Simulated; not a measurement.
# bismuthene bilayer, AA': dipole of the cell against applied field, fitted and tested on a withheld row

System: bismuthene bilayer, AA', 4 Bi in the cell. Cell as run: a = 4.207, b = 4.207, c = 25.168 Å, angles 90.0, 90.0, 120.0°, 4 atoms. From the study “Bismuthene bilayer (AA') in a perpendicular field”.

Method: plane-wave DFT, PBEsol-D3(BJ), built-in PAW (set soft_1); response to a field along the normal, atoms held; PAW set soft_1. The program's warnings: xc potential rough in thin density. Semilocal functionals give gaps that are too small, and excitons are not included. The field series itself is without spin-orbit coupling.

The table, with one value held back:

```
applied field (V/Å)  dipole of the cell (e·Å)
               -0.3                   -0.2507
               -0.1                         ?
                  0                    0.0000
                0.1                    0.0834
                0.5                    0.4191
```

Fit the rows given and predict the dipole of the cell at applied field = -0.1 V/Å.

**Law.** In a weak field the induced dipole is proportional to the field, so the points should lie on a straight line whose intercept is the permanent dipole. In symbols, p = c0 + c1 F, with dipole of the cell in e·Å.

**Fit.** Least squares on 4 rows: the means are 0.075 for F and 0.06295 for the value; the sums about the means are Sxx = 0.3275 and Sxy = 0.274215. So c1 = Sxy/Sxx = 0.837298 and c0 = 0.06295 − c1 × 0.075 = 1.5267e-4.

```
applied field (V/Å)  computed       fit  computed − fit
               -0.3   -0.2507  -0.25104         0.00034
                  0    0.0000   0.00015        -0.00015
                0.1    0.0834   0.08388        -0.00048
                0.5    0.4191   0.41880         0.00030
```

The slope, 0.837 e Å²/V, is the response of the cell; times 14.40 eV Å it is a polarisability volume α of 12.1 Å³. Over the cell's area of 15.33 Å², 4πα/A = 9.88 Å, which in a slab model is d (1 − 1/ε).

**Prediction.** At applied field = -0.1 V/Å the law predicts -0.08358 e·Å. The computed value is -0.0834 e·Å, 0.00018 above the prediction. The row lies between fitted rows, so this is an interpolation. The miss is smaller than the rms residual of the fit, 0.00034.

Wall times in the study that this comes from, which may hold more runs than are used here (PBEsol-D3(BJ), Bi, 4 atoms, k-mesh 12×12×1, cutoff 420 eV), all on 4 threads of Arm Neoverse V2, shared host:

| run | runs | wall time |
| --- | --- | --- |
| SCF, bands and DOS | 2 | 18 to 19 s each |
| SCF and bands | 3 | 13 to 14 s each |

[Logs are printed without paths, hosts, clocks, repeated set-up lines and the standing remarks that a program may print on its own settings, such as how far it seeks lower states.]

[Hosts, paths, dates, database ids (printed as entryN), source tags and the programs' standing remarks are cut or masked in the printed files.]

[Maps of the electrostatic potential energy from the program leave out the sawtooth potential of an applied field or a dipole correction, so their vacuum need not be flat; planar profiles and work functions include it.]
